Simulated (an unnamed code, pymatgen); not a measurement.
**From a powder pattern to the unit cell**

The list is the powder pattern of one crystalline phase, taken with neutrons of λ = 1.225 Å. It contains Rb, Br, K and Cl.

The pattern is calculated, not measured: kinematic powder neutron diffraction, constant wavelength, bound coherent scattering lengths of natural elements, Lorentz factor 1/(sin² θ cos θ), nuclear scattering alone (pymatgen; no thermal factor). Listed are all lines between 0° and 35°, the first 20.

```tsv
2θ (°)	I
10.051	0.2
11.666	6.8
15.991	0.3
18.442	10.6
18.500	10.6
20.181	0.7
21.097	5.9
21.137	50.3
21.470	96.7
23.455	0.1
26.616	0.2
27.470	2.3
27.510	1.7
29.387	0.6
29.633	0.4
30.307	100.0
30.473	24.1
30.620	24.8
32.351	0.9
32.869	1.8
```

**Task.** Index the lines, give the cell and say what the absences tell of the space group.

A cell with orthorhombic axes accounts for every line: 1/d² = h²/a² + k²/b² + l²/c². Least squares over the listed lines gives 1/a² = 0.046458, 1/b² = 0.022417 and 1/c² = 0.005114 Å⁻².

| 2θ (°) | 1/d² obs | hkl | 1/d² calc |
| --- | --- | --- | --- |
| 10.051 | 0.02045 | 002 | 0.02046 |
| 11.666 | 0.02753 | 011 | 0.02753 |
| 15.991 | 0.05157 | 101 | 0.05157 |
| 18.442 | 0.06845 | 013 | 0.06844 |
| 18.500 | 0.06887 | 110 | 0.06887 |
| 20.181 | 0.08182 | 004 | 0.08182 |
| 21.097 | 0.08933 | 112 | 0.08933 |
| 21.137 | 0.08967 | 020 | 0.08967 |
| 21.470 | 0.09248 | 103 | 0.09248 |
| 23.455 | 0.11012 | 022 | 0.11012 |
| 26.616 | 0.14124 | 121 | 0.14124 |
| 27.470 | 0.15027 | 015 | 0.15027 |
| 27.510 | 0.15070 | 114 | 0.15070 |
| 29.387 | 0.17149 | 024 | 0.17149 |
| 29.633 | 0.17431 | 105 | 0.17431 |
| 30.307 | 0.18215 | 123 | 0.18215 |
| 30.473 | 0.18410 | 006 | 0.18410 |
| 30.620 | 0.18584 | 200 | 0.18583 |
| 32.351 | 0.20687 | 031 | 0.20687 |
| 32.869 | 0.21336 | 211 | 0.21336 |

Cell: a = 4.6395 Å, b = 6.6790 Å, c = 13.9836 Å; volume 433.3 Å³. The axes may be named in another order, which changes the symbols below.

All indices obey h+k+l=2n, so the lattice is body-centred (I). The space group sets no further condition on zones or rows. Absences alone leave I222, I2_12_12_1, I2mm, Im2m, Imm2 and Immm; intensities must choose among them.

The lines alone don't give the cell's content. In the model, 2 formula units of K2RbBrCl2 fill the cell, 36.1 Å³ a site, density 2.41 g/cm³.

The pattern was computed from this structure, K2RbBrCl2, Immm (no. 71):

```
site  atom    x    y       z
  2a    Rb    0    0       0
  2d    Br    0  1/2       0
  4i     K    0    0  0.6736
  4j    Cl  1/2    0  0.8273
```

A made-up structure: cell and coordinates come from a PBE relaxation of a made-up starting structure.

Run times and hardware (K2RbBrCl2), all on 4 threads of Intel Xeon Platinum 8223CL at 3.00GHz (Skylake/Cascade Lake), shared host:

| program | run | level | atoms | k-mesh | cutoff | wall time |
| --- | --- | --- | --- | --- | --- | --- |
| pymatgen | neutron powder pattern | – | – | – | – | 1.8 s |
| unnamed code | cell relaxation | PBE | 6 | 7×7×7 | 420 eV | 34 s |

[Logs are printed without paths, hosts, clocks, repeated set-up lines and the standing remarks that a program may print on its own settings, such as how far it seeks lower states.]

[A formula made up here can match a known compound.]
